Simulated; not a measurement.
# Hf2CS2 MXene bilayer (AA) in a perpendicular field, part 3 of 3

Aim: how the Hf2CS2 MXene bilayer (AA) screens a field along its normal, and what the field does to its bands. A positive field points along +c.

Plane-wave DFT, PBE-D3(BJ), built-in PAW (the session's first sound run).

So far. Step 7 (Single point, field -0.2 V/Å): The dipole is -0.180 e·Å. Step 8 (Atoms held, field 0.35 V/Å): The dipole is 0.315 e·Å.

## Step 9: Response, atoms held (continued)

Electrons, planar mean, per unit field. Induced electron density against z:

```tsv
z (Å)	induced electron density (e/Å³ per V/Å)
5	8.6e-6
6	9.6e-5
7	8.5e-4
8	0.00368
9	8.5e-4
10	-5.1e-4
11	1.6e-4
12	4.1e-4
13	-2.3e-4
14	8.5e-5
15	1.1e-5
16	-1.0e-4
17	2.6e-4
18	-9.7e-5
19	6.7e-5
20	1.3e-5
21	-2.4e-4
22	4.1e-4
23	-7.8e-4
24	-0.00298
25	-0.00189
26	-2.5e-4
27	-2.5e-5
28	-2.1e-6
```

By hand: between -0.1 and 0.1 V/Å the dipole changes by 0.1798 e·Å, a slope of 0.8992 e·Å²/V. A perfect conductor of thickness t has p = ε₀AEt, so t = 180.95 × 0.8992 / 10.060 = 16.17 Å (e/ε₀ = 180.95 V·Å, A in Å²).

The induced dipole is that of a conductor 16.17 Å thick.

## Step 10: The same run with other settings

This step: plane-wave DFT, PBE-D3(BJ), built-in PAW, but for the change named below.

A run with a changed input: it repeats the earlier run at 0.1 V/Å with scf.mixing.preconditioner to local_kerker and hamiltonian.hubbard to sites: [species: Hf, l: d, u_eff: 3.0], double_counting: fll.

The input, input.yaml:

```yaml
crystal:
  lattice:
    - [3.4082015104, 0.0, 0.0]
    - [-1.7041007552, 2.9515890892, 0.0]
    - [0.0, 0.0, 32.4264607205]
  atoms:
    - { symbol: S, position: [0.3333333333, 0.6666666667, 0.2775511049] }
    - { symbol: Hf, position: [0.6666666667, 0.3333333333, 0.3256990674] }
    - { symbol: C, position: [0.0, 0.0, 0.366255991] }
    - { symbol: Hf, position: [0.3333333333, 0.6666666667, 0.4068740163] }
    - { symbol: S, position: [0.6666666667, 0.3333333333, 0.4548406424] }
    - { symbol: S, position: [0.3333333333, 0.6666666667, 0.5451593576] }
    - { symbol: Hf, position: [0.6666666667, 0.3333333333, 0.5931259837] }
    - { symbol: C, position: [0.0, 0.0, 0.633744009] }
    - { symbol: Hf, position: [0.3333333333, 0.6666666667, 0.6743009326] }
    - { symbol: S, position: [0.6666666667, 0.3333333333, 0.7224488951] }
kpoints:
  mp_grid: { grid: [18, 18, 1] }
  band_path:
    path: [[0, 0, 0], [0.5, 0, 0], [0.33333333, 0.33333333, 0], [0, 0, 0]]
    npoints: 16
hamiltonian:
  xc: pbe
  dispersion: d3bj
  hubbard: { sites: [{ species: Hf, l: d, u_eff: 3.0 }], double_counting: fll }
scf:
  occupations: { method: fermi_dirac, width: 0.02585 }
  convergence: { dr2_threshold: 1.0e-10 }
  mixing: { preconditioner: local_kerker }
efield:
  axis: 3
  dipole_correction: true
  ramp_position: 0.97
  ramp_width: 0.06
  amplitude: 0.1
output:
  write_potential: true
  write_density: true
  volumetric_format: npy
```

Launch:

```bash
$ dft run input.yaml --threads 4 --pin off --max-ram 6144MiB --backend cpu --events-out ev --progress --plain --runs-dir out
```

Numbers of over 12 decimals in the logs are rounded to 6 here.

The log of the run:

```text
S: projections on atomic orbitals take those of the free atom [Ne] 3s2 3p4, of charge +0.00 (hamiltonian.pseudopotentials.projection_atoms); the dataset's partial waves leave at most 1.6e-7 of an orbital's norm unspanned inside its sphere
Hf: projections on atomic orbitals take those of the free atom [Kr 4d10] 4f14 5s2 5p6 5d2 6s2, of charge +0.00 (hamiltonian.pseudopotentials.projection_atoms); the dataset's partial waves leave at most 4.9e-5 of an orbital's norm unspanned inside its sphere
C: projections on atomic orbitals take those of the free atom [He] 2s2 2p2, of charge +0.00 (hamiltonian.pseudopotentials.projection_atoms); the dataset's partial waves leave at most 3.7e-9 of an orbital's norm unspanned inside its sphere
[...]
Crystal: 10 atoms, lattice volume = 326.198 Å³
Basis set: ecut = 420 eV, 6385 PW (Γ)
Bands: 82, of which v1, the nominal top of the filled ones, is band 68 counted from 1 (67 counted from 0)
Symmetry: 6 space group operations
k-points: 37 of 324 (time reversal used)
[...]
SCF iter   1: F=—  HF=-67006.639685 eV  |F-HF|=—  |Δ(HF+E_count)|=         —  Δρ=7.75e-2  dr2=3.09e1  ethr=3.10e-3  p=0.092 e·Å  D=5.11e-2 V/Å  ΔV_dip=-1.66 eV  dr2_dipole=1.46e-3  V_vac-E_F(+/−)=8.26/6.93 eV  ⟨swp⟩=7.8  Hψ=12521  notcnv=0  defer=47
[...]
SCF iter  23: F=-66999.109504 eV  HF=-66999.109504 eV  |F-HF|=0.00e0  |Δ(HF+E_count)|=  8.73e-11  Δρ=4.21e-8  dr2=1.62e-11  ethr=1.00e-12  p=0.090 e·Å  D=4.97e-2 V/Å  ΔV_dip=-1.61 eV  dr2_dipole=2.59e-12  V_vac-E_F(+/−)=6.69/5.32 eV  ⟨swp⟩=12.6  Hψ=11689  notcnv=0
SCF 1 converged in 23 iterations: F = -66999.109504 eV  dr2 = 1.62e-11
[...]
SCF converged after 23 iterations
Stability not checked: this state was not tested for a lower state beside it, because the mixer in use, unlike msr1, does not test its closes by its own steps (another_mixer; see scf.mixing.algorithm and scf.lower_state_search)
Free energy (F): -66999.109504 eV
[...]
Internal energy: -66999.106950 eV  (E = F + TS)
E sigma→0 (E₀):  -66999.108227 eV
Entropy (-TS):   -0.002554 eV (-0.255 meV/atom)
Fermi energy:    4.383240 eV
Dipole field:    D = 0.049694 V/Å  (p = 0.089582 e·Å, saw-weighted, corrected)
Work function:   not extracted (applied field tilts the vacuum); planar V_es + V_field profile in the machine report
[...]
--- Band table (eV; the first three rows and the last of 37) ---
  k-point 0: bands = [... 64 lower, 4.6486, 4.6486, 4.7056, 4.7056, 6.2268, 6.2268, 6.2440, 6.2440, ... 10 higher]
  k-point 1: bands = [... 64 lower, 4.3182, 4.3664, 4.4982, 4.5554, 6.1763, 6.2188, 6.3805, 6.4046, ... 10 higher]
  k-point 2: bands = [... 64 lower, 3.7603, 4.1333, 4.1885, 4.2471, 5.9170, 5.9894, 6.7006, 6.7335, ... 10 higher]
  k-point 36: bands = [... 64 lower, 2.0344, 2.0717, 2.3023, 2.3044, 7.3603, 7.3603, 7.3806, 7.4535, ... 10 higher]
Occupation matrices written to <dir>
```

Elapsed: 37 s, on 4 threads of Intel Xeon 6975P-C (Granite Rapids), shared host; peak memory 2.2 GiB.

This step gave:

```yaml
energy_at_zero_smearing: -66999.1082 eV
dipole_along_the_normal: 0.08958 e·Å
```

Electronic bands along the path, in eV, zero at the Fermi level:

```tsv
point	band 65	band 66	band 67	band 68	band 69	band 70	band 71	band 72
Γ	0.27	0.27	0.32	0.32	1.84	1.84	1.86	1.86
halfway	-0.95	-0.89	-0.80	-0.73	0.58	0.74	3.18	3.23
M	-1.49	-1.31	-0.90	-0.81	-0.17	-0.02	2.87	2.99
halfway	-2.20	-2.16	-1.72	-1.46	1.12	1.27	3.72	3.83
K	-2.35	-2.31	-2.08	-2.08	2.98	2.98	3.00	3.07
halfway	-1.64	-1.57	-1.17	-1.05	1.62	1.87	1.93	1.97
Γ	0.27	0.27	0.32	0.32	1.84	1.84	1.86	1.86
```

```tsv
quantity	this run	earlier run	difference
dipole along the normal (e·Å)	0.08958	0.08992	-3.3e-4
```

The dipole moves by under 0.5 % or 5e-5 e·Å. The run took 23 SCF cycles against 14.

Of the bands kept, 6 cross the Fermi level on this path.

## Step 11: What came out

- gap without field: none
- work function, upper face: 6.15 eV
- equivalent conductor thickness, atoms held: 16.2 Å

**Reading.** The induced dipole equals that of a perfect conductor 16.17 Å thick, while the outer atoms lie 14.43 Å apart. There is no gap over 0.03 eV, with or without the field. The main runs have no spin polarisation; a magnetic state could lie lower and would change these results. Spin-orbit coupling is left out, which matters for the bands of elements this heavy. The MXene's terminations sit over the metal atoms of its far layer; the site over carbon or nitrogen, which some compounds prefer, was not run.

[Logs are printed without paths, hosts, clocks, repeated set-up lines and the standing remarks that a program may print on its own settings, such as how far it seeks lower states.]

[Hosts, paths, dates, database ids (printed as entryN), source tags and the programs' standing remarks are cut or masked in the printed files.]

[Maps of the electrostatic potential energy from the program leave out the sawtooth potential of an applied field or a dipole correction, so their vacuum need not be flat; planar profiles and work functions include it.]
